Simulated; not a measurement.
# 1T-PtS2 6 layers, AA: gap against applied field, fitted and tested on a withheld row

System: 1T-PtS2 6 layers, AA, 12 S and 6 Pt in the cell. Cell as run: a = 3.576, b = 3.576, c = 43.892 Å, angles 90.0, 90.0, 120.0°, 18 atoms. From the study “6-layer 1T-PtS2 (AA) in a perpendicular field”.

Method: plane-wave DFT, PBE-D3(BJ), built-in PAW; response to a field along the normal, atoms held. The program's warnings: xc potential rough in thin density. Semilocal functionals give gaps that are too small, and excitons are not included. Spin-orbit coupling is left out, which matters for the bands of elements this heavy.

The smaller of the gaps on the path and on the k-mesh, counted as 0 under 0.03 eV.

The table, with one value held back:

```csv
applied field (V/Å),gap (eV)
-0.1,0.2059
0,0.2128
0.1,?
0.2,0.1861
0.3,0.1560
```

**Question.** Choose a law, fit it, and give the withheld gap (applied field = 0.1 V/Å).

**Law.** A field shifts band edges to first order where they sit on different layers and to second order through mixing, so the gap is fitted as a parabola in the field. In symbols, E_g = c0 + c1 F + c2 F², with gap in eV.

**Fit.** Least squares on 4 rows gives c0 = 0.2121, c1 = -0.0031667 and c2 = -0.616667.

```csv
applied field (V/Å),computed,fit,computed − fit
-0.1,0.2059,0.20625,-0.00035
0,0.2128,0.21210,0.00070
0.2,0.1861,0.18680,-0.00070
0.3,0.1560,0.15565,0.00035
```

The linear term is -0.00317 eV per V/Å and the quadratic one -0.617 eV per (V/Å)².

**Prediction.** At applied field = 0.1 V/Å the law predicts 0.20562 eV. The computed value is 0.2059 eV, 0.00028 above the prediction (0.1 % of it). The row lies between fitted rows, so this is an interpolation.

Wall times in the study that this comes from, which may hold more runs than are used here (PBE-D3(BJ), PtS2, 18 atoms, k-mesh 18×18×1, cutoff 420 eV), all on 4 threads of Arm Neoverse V1, shared host:

| run | runs | wall time |
| --- | --- | --- |
| SCF, bands and DOS | 1 | 2.8 min |
| SCF and bands | 4 | 3 to 3.1 min each |

[Logs are printed without paths, hosts, clocks, repeated set-up lines and the standing remarks that a program may print on its own settings, such as how far it seeks lower states.]

[Hosts, paths, dates, database ids (printed as entryN), source tags and the programs' standing remarks are cut or masked in the printed files.]

[Maps of the electrostatic potential energy from the program leave out the sawtooth potential of an applied field or a dipole correction, so their vacuum need not be flat; planar profiles and work functions include it.]
